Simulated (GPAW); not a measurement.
# 1T-PbI2 monolayer in an electric field, part 2 of 2

How does 1T-PbI2 monolayer screen a perpendicular field?

GPAW 26.7.0; GPAW, PAW setups; layer in a repeated cell with vacuum, relaxation of atoms and in-plane cell (the session's first sound run).

So far. Step 8 (Field on): The dipole is now 0.0581 e Å, against -1.9e-4 in the run without a field. Step 9 (In a field): The dipole is now 0.116 e Å, against -1.9e-4 in the run without a field.

## 10. Field on

Level of this step: GPAW, PAW setups; slab in vacuum (GPAW).

Input file run.py:

```python
import json
import numpy as np
from ase import Atoms
from gpaw import GPAW, PW
from gpaw.external import ConstantElectricField

slab = Atoms(
    ['I', 'Pb', 'I'],
    positions=[
        [2.33320, 1.34708, 7.00000],
        [0.00000, -0.00000, 8.85939],
        [-0.00000, 2.69414, 10.71878]],
    cell=[[4.66639, -0.0, 0.0], [-2.3332, 4.04122, 0.0], [0.0, 0.0, 17.7188]],
    pbc=[True, True, False])

slab.calc = GPAW(mode=PW(400), xc='PBE', kpts={'size': (9, 9, 1), 'gamma': True},
                 occupations={'name': 'fermi-dirac', 'width': 0.05}, nbands='200%',
                 convergence={'density': 1e-05}, maxiter=200,
                 poissonsolver={'dipolelayer': 'xy'},
                 external=ConstantElectricField(0.3, [0, 0, 1]),
                 symmetry={'tolerance': 1e-3}, txt='slab.txt')
result = {}
energy = slab.get_potential_energy()
fermi = slab.calc.get_fermi_level()
v = slab.calc.get_electrostatic_potential().mean((0, 1)) - fermi
n = slab.calc.get_pseudo_density().mean((0, 1))
L = slab.cell[2, 2]
z = np.arange(len(v)) * L / len(v)
low, high = slab.positions[:, 2].min(), slab.positions[:, 2].max()
below, above = np.interp([low - 4.8, high + 4.8], z, v)
slopes = [np.interp(x, z, np.gradient(v, z)) for x in (low - 4.8, high + 4.8)]
eps = np.array([[slab.calc.get_eigenvalues(k, s) for k in range(len(slab.calc.get_ibz_k_points()))]
                for s in range(slab.calc.get_number_of_spins())]) - fermi
top, bottom = eps[eps < 0].max(), eps[eps > 0].min()
dipole = slab.get_dipole_moment()[2]
print(f'energy {energy:.4f} eV, Fermi level {fermi:.4f} eV, dipole {dipole:.5f} e A')
print(f'potential 4.8 A off the faces, from the Fermi level: lower {below:.4f} eV, upper {above:.4f} eV')
print(f'slope of the potential there: lower {slopes[0]:.5f}, upper {slopes[1]:.5f} eV/A')
print(f'nearest levels on the mesh: {top:.4f} and {bottom:.4f} eV')
print('magnetic moment', round(slab.get_magnetic_moment(), 3))
result.update(energy=energy, fermi=fermi, dipole=dipole, below=below, above=above, slopes=slopes, edges=[top, bottom],
              z=z.tolist(), v=v.tolist(), n=n.tolist(), positions=slab.positions.tolist(),
              forces=slab.get_forces(apply_constraint=False).tolist(), moments=slab.get_magnetic_moments().tolist())
json.dump(result, open('result.json', 'w'))
```

Started as:

```console
OMP_NUM_THREADS=1 OPENBLAS_NUM_THREADS=1 python run.py
```

Output:

```text
energy -8.7472 eV, Fermi level -1.6503 eV, dipole 0.17422 e A
potential 4.8 A off the faces, from the Fermi level: lower 5.8052 eV, upper 4.1331 eV
slope of the potential there: lower -0.00021, upper 0.00007 eV/A
nearest levels on the mesh: -1.4907 and 1.0055 eV
magnetic moment 0.0
```

It took 2.2 min on 1 thread of Arm Neoverse V1, shared host; peak memory 0.37 GiB.

The electrostatic potential energy of an electron (without an applied field's), less the Fermi level, planar mean by z:

z (Å), electrostatic potential energy of an electron (without an applied field's), less the Fermi level, planar mean (eV) and a bar from the least value:
```
        0        5.0 ############################
        1        5.8 ##############################
        2        5.8 ##############################
        3        5.8 ##############################
        4        5.8 ##############################
        5        5.7 ##############################
        6        3.5 ##########################
        7      -10.2 
        8       -1.3 #################
        9      -10.3 
       10       -2.4 ###############
       11       -8.1 ####
       12        3.2 #########################
       13        4.1 ###########################
       14        4.1 ###########################
       15        4.1 ###########################
       16        4.1 ###########################
       17        4.1 ###########################
```

The dipole is now 0.174 e Å, against -1.9e-4 in the run without a field.

## 11. The series

The members are put on one axis.

This step: induced dipole against applied field (GPAW 26.7.0).

Table of dipole along the normal by field:

```csv
field (V/Å),dipole along the normal (e·Å)
-0.200,-0.116
-0.100,-0.0581
-0.050,-0.0290
0.000,-1.9e-4
0.050,0.0290
0.100,0.0581
0.200,0.116
0.300,0.174
```

## 12. A changed run

One more run, with changed settings.

This step: GPAW, PAW setups; slab in vacuum (GPAW 26.7.0).

run.py: that of step 10 with these lines changed.

```diff
@@ -4,3 +4,2 @@
 from gpaw import GPAW, PW
-from gpaw.external import ConstantElectricField
 
@@ -15,7 +14,6 @@
 
-slab.calc = GPAW(mode=PW(400), xc='PBE', kpts={'size': (9, 9, 1), 'gamma': True},
+slab.calc = GPAW(mode=PW(400), xc='PBE', kpts={'size': (1, 1, 1), 'gamma': True},
                  occupations={'name': 'fermi-dirac', 'width': 0.05}, nbands='200%',
-                 convergence={'density': 1e-05}, maxiter=200,
+                 convergence={'density': 1e-05}, maxiter=100,
                  poissonsolver={'dipolelayer': 'xy'},
-                 external=ConstantElectricField(0.3, [0, 0, 1]),
                  symmetry={'tolerance': 1e-3}, txt='slab.txt')
```

Output:

```text
energy -2.7394 eV, Fermi level -2.1010 eV, dipole -0.00019 e A
potential 4.8 A off the faces, from the Fermi level: lower 5.6264 eV, upper 5.6291 eV
slope of the potential there: lower -0.00031, upper 0.00031 eV/A
nearest levels on the mesh: -1.2491 and 1.2378 eV
magnetic moment 0.0
```

The job ended after 4.7 s (1 thread; peak memory 0.19 GiB).

The run finished. A setting was moved off its sound value on purpose, so it serves as a test and not as the result.

The fault put into the input: one k-point (kpts = [1, 1]).

The two runs compared:

```csv
quantity,this run,sound run,difference
upper work function (eV),5.6291,4.9219,0.707
lower work function (eV),5.6264,4.9192,0.707
upper ionisation energy (eV),6.8782,6.4578,0.420
```

One result that differs is the lower work function, 5.63 eV against 4.92 eV.

## 13. What came out

| Property | Result |
| --- | --- |
| work function, both faces (Fermi level placed in the gap by the smearing) | 4.92 eV |
| ionisation energy from the upper face (highest filled level on the mesh) | 6.46 eV |
| electron affinity from the upper face (lowest empty Kohn-Sham level on the mesh) | 3.96 eV |
| dipole along the normal | -1.9e-4 e Å |
| induced dipole per field | 0.581 e Å per V/Å |
| out-of-plane polarisability per area, α/(ε0 A) | 5.57 Å |

The field induces 0.581 e Å per V/Å, a polarisable thickness α/(ε0 A) of 5.57 Å beside 3.72 Å between the outermost nuclei. A perfect conductor would give the distance between its two image planes; a dielectric of thickness t gives t(1 - 1/ε). The levels nearest the Fermi level on the mesh lie 2.50 eV apart, so the slab is gapped there: the smearing puts the Fermi level inside the gap, and from either face the ionisation energy is the work function plus 1.5 eV. Both are Kohn-Sham levels on the mesh, and semilocal gaps are too small, so the affinity tends to come out too large and the ionisation energy too small. The induced dipole is linear in the field over this range. With elements this heavy, spin-orbit coupling can move band edges by tenths of an eV. The layer's cell and atoms come from the relaxation; spin-orbit coupling and temperature are left out.

[Logs are printed without paths, hosts, clocks, repeated set-up lines and the standing remarks that a program may print on its own settings, such as how far it seeks lower states.]

[Hosts, paths, dates, database ids (printed as entryN), source tags and the programs' standing remarks are cut or masked in the printed files.]
